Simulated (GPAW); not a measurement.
# Sc2C(OH)2 MXene monolayer: work function by functional and basis, part 2 of 3

Wanted: work functions and dipole of Sc2C(OH)2 MXene monolayer, with the cost of each level.

GPAW 26.7.0; GPAW, PAW setups; layer in a repeated cell with vacuum, relaxation of atoms and in-plane cell (the session's first sound run).

So far, upper work function (eV): step 3 (the slab's potential) 1.30.

## 4. Self-consistent run: xc = "RPBE"

Level of this step: GPAW, PAW setups; slab in vacuum (GPAW).

The same geometry under RPBE, to see how far the functional moves the levels against the vacuum.

Contents of run.py:

```python
import json
import numpy as np
from ase import Atoms
from gpaw import GPAW, PW

slab = Atoms(
    ['H', 'O', 'Sc', 'C', 'Sc', 'O', 'H'],
    positions=[
        [-0.00000, 1.88751, 7.00000],
        [-0.00000, 1.88751, 7.96942],
        [1.63463, 0.94375, 9.21265],
        [-0.00000, -0.00000, 10.48046],
        [-0.00000, 1.88751, 11.74826],
        [1.63463, 0.94375, 12.99150],
        [1.63463, 0.94375, 13.96092]],
    cell=[[3.26926, 0.0, 0.0], [-1.63463, 2.83126, 0.0], [0.0, 0.0, 20.9609]],
    pbc=[True, True, False])

slab.calc = GPAW(mode=PW(500), xc='RPBE', kpts={'size': (12, 12, 1), 'gamma': True},
                 occupations={'name': 'fermi-dirac', 'width': 0.05}, nbands='160%',
                 convergence={'density': 1e-05}, maxiter=200,
                 poissonsolver={'dipolelayer': 'xy'},
                 symmetry={'tolerance': 1e-3}, txt='slab.txt')
result = {}
energy = slab.get_potential_energy()
fermi = slab.calc.get_fermi_level()
v = slab.calc.get_electrostatic_potential().mean((0, 1)) - fermi
n = slab.calc.get_pseudo_density().mean((0, 1))
L = slab.cell[2, 2]
z = np.arange(len(v)) * L / len(v)
low, high = slab.positions[:, 2].min(), slab.positions[:, 2].max()
below, above = np.interp([low - 4.8, high + 4.8], z, v)
slopes = [np.interp(x, z, np.gradient(v, z)) for x in (low - 4.8, high + 4.8)]
eps = np.array([[slab.calc.get_eigenvalues(k, s) for k in range(len(slab.calc.get_ibz_k_points()))]
                for s in range(slab.calc.get_number_of_spins())]) - fermi
top, bottom = eps[eps < 0].max(), eps[eps > 0].min()
dipole = slab.get_dipole_moment()[2]
print(f'energy {energy:.4f} eV, Fermi level {fermi:.4f} eV, dipole {dipole:.5f} e A')
print(f'potential 4.8 A off the faces, from the Fermi level: lower {below:.4f} eV, upper {above:.4f} eV')
print(f'slope of the potential there: lower {slopes[0]:.5f}, upper {slopes[1]:.5f} eV/A')
print(f'nearest levels on the mesh: {top:.4f} and {bottom:.4f} eV')
print('magnetic moment', round(slab.get_magnetic_moment(), 3))
result.update(energy=energy, fermi=fermi, dipole=dipole, below=below, above=above, slopes=slopes, edges=[top, bottom],
              z=z.tolist(), v=v.tolist(), n=n.tolist(), positions=slab.positions.tolist(),
              forces=slab.get_forces(apply_constraint=False).tolist(), moments=slab.get_magnetic_moments().tolist())
json.dump(result, open('result.json', 'w'))
```

Run with:

```console
$ OMP_NUM_THREADS=1 OPENBLAS_NUM_THREADS=1 python run.py
```

Log:

```text
energy -43.4725 eV, Fermi level 1.4122 eV, dipole 0.00024 e A
potential 4.8 A off the faces, from the Fermi level: lower 1.3699 eV, upper 1.3655 eV
slope of the potential there: lower -0.00223, upper 0.00223 eV/A
nearest levels on the mesh: -0.1448 and 0.0836 eV
magnetic moment 0.0
```

Wall time 83 s (1 thread of Arm Neoverse V1, shared host); peak memory 0.26 GiB.

Numbers from this step:

```
levels nearest the Fermi level on the mesh : -0.1448, 0.08363 eV from the Fermi level
upper work function                        : 1.366 eV
lower work function                        : 1.370 eV
```

The electrostatic potential energy of an electron (without an applied field's), less the Fermi level, planar mean oscillates, so the rows of the table below give means over windows of 1.59 Å about each position, cut where the curve ends. Its maxima inside the range that stand out by 2 % of the span (Å: eV): 7.3: 0.373, 8.4: -4.76, 10.0: -4.27, 10.9: -4.27, 12.5: -4.76, 13.7: 0.369. Its minima: 7.0: -0.585, 8.0: -8.86, 9.2: -14.7, 10.5: -8.94, 11.8: -14.7, 13.0: -8.86, 13.9: -0.590.

Table of electrostatic potential energy of an electron (without an applied field's), less the Fermi level, planar mean by z; means over each step:

```
z (Å)  electrostatic potential energy of an electron (without an applied field's), less the Fermi level, planar mean (eV)
 0.80                                                                                                                1.37
 2.39                                                                                                                1.37
 3.98                                                                                                                1.36
 5.57                                                                                                                1.24
 7.16                                                                                                               -1.23
 8.75                                                                                                               -9.56
10.34                                                                                                               -6.28
11.93                                                                                                               -9.53
13.52                                                                                                               -2.80
15.11                                                                                                                1.12
16.70                                                                                                                1.35
18.29                                                                                                                1.36
19.88                                                                                                                1.37
```

Table of pseudo valence density, planar mean by z:

z (Å), pseudo valence density, planar mean (e/Å³) and a bar:
```
     0.00       0.00 
     0.56       0.00 
     1.12       0.00 
     1.68       0.00 
     2.25       0.00 
     2.81       0.00 
     3.37       0.00 
     3.93       0.00 
     4.49       0.00 
     5.05       0.00 
     5.61       0.00 
     6.18       0.01 
     6.74       0.07 ##
     7.30       0.24 ######
     7.86       0.75 ###################
     8.42       0.48 ############
     8.98       0.96 ########################
     9.54       0.79 ###################
    10.11       0.44 ###########
    10.67       0.47 ############
    11.23       0.53 #############
    11.79       1.21 ##############################
    12.35       0.44 ###########
    12.91       0.81 ####################
    13.47       0.36 #########
    14.04       0.12 ###
    14.60       0.02 
    15.16       0.00 
    15.72       0.00 
    16.28       0.00 
    16.84       0.00 
    17.41       0.00 
    17.97       0.00 
    18.53       0.00 
    19.09       0.00 
    19.65       0.00 
    20.21       0.00 
    20.77       0.00
```

Force by atom:

```
atom  x (eV/Å)  y (eV/Å)  z (eV/Å)   size
  H1     0.000     0.000    -0.101  0.101
  O2     0.000     0.000    -0.104  0.104
 Sc3     0.000     0.000    -0.038  0.038
  C4     0.000     0.000     0.000  0.000
 Sc5     0.000     0.000     0.038  0.038
  O6     0.000     0.000     0.104  0.104
  H7     0.000     0.000     0.101  0.101
```

The upper face's work function is 1.366 eV, against 1.304 eV in the first plane-wave PBE run at this geometry.

## 5. Self-consistent run: xc = "LDA"

The same geometry under LDA, to see how far the functional moves the levels against the vacuum.

run.py: that of step 4 with these lines changed.

```diff
@@ -18,3 +18,3 @@
 
-slab.calc = GPAW(mode=PW(500), xc='RPBE', kpts={'size': (12, 12, 1), 'gamma': True},
+slab.calc = GPAW(mode=PW(500), xc='LDA', kpts={'size': (12, 12, 1), 'gamma': True},
                  occupations={'name': 'fermi-dirac', 'width': 0.05}, nbands='160%',
```

Log:

```text
energy -49.4003 eV, Fermi level 1.2276 eV, dipole 0.00024 e A
potential 4.8 A off the faces, from the Fermi level: lower 1.4563 eV, upper 1.4519 eV
slope of the potential there: lower -0.00070, upper 0.00070 eV/A
nearest levels on the mesh: -0.2361 and 0.1806 eV
magnetic moment 0.0
```

Wall time 79 s (1 thread); peak memory 0.26 GiB.

Numbers from this step:

- dipole along the normal: 2.40e-4 e·Å
- levels nearest the Fermi level on the mesh: -0.2361, 0.1806 eV from the Fermi level
- upper work function: 1.452 eV
- lower work function: 1.456 eV

The upper face's work function is 1.452 eV, against 1.304 eV in the first plane-wave PBE run at this geometry.

## 6. Self-consistent run: xc = "vdW-DF2"

The same geometry under vdW-DF2, to see how far the functional moves the levels against the vacuum (the van der Waals functionals take revPBE setups).

run.py: that of step 5 with these lines changed.

```diff
@@ -18,3 +18,3 @@
 
-slab.calc = GPAW(mode=PW(500), xc='LDA', kpts={'size': (12, 12, 1), 'gamma': True},
+slab.calc = GPAW(mode=PW(500), xc='vdW-DF2', kpts={'size': (12, 12, 1), 'gamma': True},
                  occupations={'name': 'fermi-dirac', 'width': 0.05}, nbands='160%',
```

Log:

```text
energy -152.4338 eV, Fermi level 0.8193 eV, dipole 0.00024 e A
potential 4.8 A off the faces, from the Fermi level: lower 2.1246 eV, upper 2.1202 eV
slope of the potential there: lower -0.00340, upper 0.00340 eV/A
nearest levels on the mesh: -0.1115 and 0.0378 eV
magnetic moment 0.0
```

It took 96 s on 1 thread; peak memory 0.45 GiB.

Numbers from this step:

```yaml
dipole_along_the_normal: 2.38e-4 e·Å
levels_nearest_the_fermi_level_on_the_mesh: -0.1115, 0.03777 eV from the Fermi level
upper_work_function: 2.120 eV
lower_work_function: 2.125 eV
```

The electrostatic potential energy of an electron (without an applied field's), less the Fermi level, planar mean oscillates, so the rows of the table below give means over windows of 1.59 Å about each position, cut where the curve ends. Its maxima inside the range that stand out by 2 % of the span (Å: eV): 7.3: 0.868, 8.4: -4.44, 10.0: -4.08, 10.9: -4.08, 12.5: -4.44, 13.7: 0.864. Its minima: 7.0: -0.0263, 8.0: -8.41, 9.2: -14.5, 10.5: -8.70, 11.8: -14.5, 13.0: -8.41, 13.9: -0.0305.

Electrostatic potential energy of an electron (without an applied field's), less the Fermi level, planar mean against z; means over each step:

z (Å), electrostatic potential energy of an electron (without an applied field's), less the Fermi level, planar mean (eV) and a bar from the least value:
```
     0.80        2.1 ##############################
     2.39        2.1 ##############################
     3.98        2.1 ##############################
     5.57        2.0 ##############################
     7.16       -0.7 #######################
     8.75       -9.3 
    10.34       -6.1 ########
    11.93       -9.3 
    13.52       -2.3 ##################
    15.11        1.8 #############################
    16.70        2.1 ##############################
    18.29        2.1 ##############################
    19.88        2.1 ##############################
```

The upper face's work function is 2.120 eV, against 1.304 eV in the first plane-wave PBE run at this geometry.

## 7. Self-consistent run: xc = "revPBE"

The same geometry under revPBE, to see how far the functional moves the levels against the vacuum.

run.py: that of step 6 with these lines changed.

```diff
@@ -18,3 +18,3 @@
 
-slab.calc = GPAW(mode=PW(500), xc='vdW-DF2', kpts={'size': (12, 12, 1), 'gamma': True},
+slab.calc = GPAW(mode=PW(500), xc='revPBE', kpts={'size': (12, 12, 1), 'gamma': True},
                  occupations={'name': 'fermi-dirac', 'width': 0.05}, nbands='160%',
```

Log:

```text
energy -43.7073 eV, Fermi level 1.4911 eV, dipole 0.00024 e A
potential 4.8 A off the faces, from the Fermi level: lower 1.2491 eV, upper 1.2447 eV
slope of the potential there: lower -0.00187, upper 0.00187 eV/A
nearest levels on the mesh: -0.1816 and 0.1235 eV
magnetic moment 0.0
```

Elapsed: 84 s, on 1 thread; peak memory 0.26 GiB.

This step gave:

| Quantity | Value |
| --- | --- |
| dipole along the normal | 2.39e-4 e·Å |
| levels nearest the Fermi level on the mesh | -0.1816, 0.1235 eV from the Fermi level |
| upper work function | 1.245 eV |
| lower work function | 1.249 eV |

The upper face's work function is 1.245 eV, against 1.304 eV in the first plane-wave PBE run at this geometry.

## 8. OptPBE vdW: xc = "optPBE-vdW"

The same geometry under optPBE-vdW, to see how far the functional moves the levels against the vacuum (the van der Waals functionals take revPBE setups).

run.py: that of step 7 with these lines changed.

```diff
@@ -18,3 +18,3 @@
 
-slab.calc = GPAW(mode=PW(500), xc='revPBE', kpts={'size': (12, 12, 1), 'gamma': True},
+slab.calc = GPAW(mode=PW(500), xc='optPBE-vdW', kpts={'size': (12, 12, 1), 'gamma': True},
                  occupations={'name': 'fermi-dirac', 'width': 0.05}, nbands='160%',
```

Log:

```text
energy -66.9182 eV, Fermi level 0.9501 eV, dipole 0.00024 e A
potential 4.8 A off the faces, from the Fermi level: lower 1.9461 eV, upper 1.9417 eV
slope of the potential there: lower -0.00404, upper 0.00404 eV/A
nearest levels on the mesh: -0.0916 and 0.0183 eV
magnetic moment 0.0
```

Run time: 1.7 min. Hardware: 1 thread; peak memory 0.45 GiB.

This step gave:

```yaml
levels_nearest_the_fermi_level_on_the_mesh: -0.09161, 0.01825 eV from the Fermi level
upper_work_function: 1.942 eV
lower_work_function: 1.946 eV
```

The upper face's work function is 1.942 eV, against 1.304 eV in the first plane-wave PBE run at this geometry.

## 9. Real-space grid: mode = "fd"

A real-space grid is a second complete basis, so it checks the plane-wave result.

run.py: that of step 8 with these lines changed.

```diff
@@ -3,3 +3,3 @@
 from ase import Atoms
-from gpaw import GPAW, PW
+from gpaw import GPAW
 
@@ -18,3 +18,3 @@
 
-slab.calc = GPAW(mode=PW(500), xc='optPBE-vdW', kpts={'size': (12, 12, 1), 'gamma': True},
+slab.calc = GPAW(mode='fd', h=0.18, xc='PBE', kpts={'size': (12, 12, 1), 'gamma': True},
                  occupations={'name': 'fermi-dirac', 'width': 0.05}, nbands='160%',
```

Log:

```text
energy -46.6680 eV, Fermi level -1.2795 eV, dipole 0.00023 e A
potential 4.8 A off the faces, from the Fermi level: lower 1.2816 eV, upper 1.2772 eV
slope of the potential there: lower -0.00032, upper 0.00032 eV/A
nearest levels on the mesh: -0.2215 and 0.1670 eV
magnetic moment 0.0
```

Elapsed: 3.1 min, on 1 thread; peak memory 0.6 GiB.

Numbers from this step:

```
dipole along the normal                    : 2.27e-4 e·Å
levels nearest the Fermi level on the mesh : -0.2215, 0.1670 eV from the Fermi level
upper work function                        : 1.277 eV
lower work function                        : 1.282 eV
```

The electrostatic potential energy of an electron (without an applied field's), less the Fermi level, planar mean oscillates, so the rows of the table below give means over windows of 0.5 Å about each position, cut where the curve ends. Its maxima inside the range that stand out by 2 % of the span (Å: eV): 7.32: 0.396, 8.40: -4.70, 10.03: -4.24, 10.93: -4.24, 12.56: -4.70, 13.64: 0.392. Its minima: 6.96: -0.614, 7.95: -8.77, 9.22: -14.6, 10.48: -8.89, 11.75: -14.6, 13.01: -8.77, 14.00: -0.618.

The electrostatic potential energy of an electron (without an applied field's), less the Fermi level, planar mean by z; means over each step:

```
z (Å)  electrostatic potential energy of an electron (without an applied field's), less the Fermi level, planar mean (eV)
  0.0                                                                                                                1.28
  0.5                                                                                                                1.28
  1.0                                                                                                                1.28
  1.5                                                                                                                1.28
  2.0                                                                                                                1.28
  2.5                                                                                                                1.28
  3.0                                                                                                                1.28
  3.5                                                                                                                1.28
  4.0                                                                                                                1.28
  4.5                                                                                                                1.27
  5.0                                                                                                                1.26
  5.5                                                                                                                1.23
  6.0                                                                                                                1.12
  6.5                                                                                                               0.648
  7.0                                                                                                              -0.254
  7.5                                                                                                               -1.21
  8.0                                                                                                               -7.46
  8.5                                                                                                               -5.75
  9.0                                                                                                               -12.4
  9.5                                                                                                               -10.9
 10.0                                                                                                               -5.03
 10.5                                                                                                               -7.69
 11.0                                                                                                               -5.08
 11.5                                                                                                               -11.5
 12.0                                                                                                               -11.8
 12.5                                                                                                               -5.62
 13.0                                                                                                               -7.34
 13.5                                                                                                              -0.852
 14.0                                                                                                              -0.265
 14.5                                                                                                               0.713
 15.0                                                                                                                1.14
 15.5                                                                                                                1.23
 16.0                                                                                                                1.26
 16.5                                                                                                                1.27
 17.0                                                                                                                1.27
 17.5                                                                                                                1.28
 18.0                                                                                                                1.28
 18.5                                                                                                                1.28
 19.0                                                                                                                1.28
 19.5                                                                                                                1.28
 20.0                                                                                                                1.28
 20.5                                                                                                                1.28
```

The upper face's work function is 1.277 eV, against 1.304 eV in the first plane-wave PBE run at this geometry.

(Continued in part 3 of 3.)

[Logs are printed without paths, hosts, clocks, repeated set-up lines and the standing remarks that a program may print on its own settings, such as how far it seeks lower states.]

[Hosts, paths, dates, database ids (printed as entryN), source tags and the programs' standing remarks are cut or masked in the printed files.]
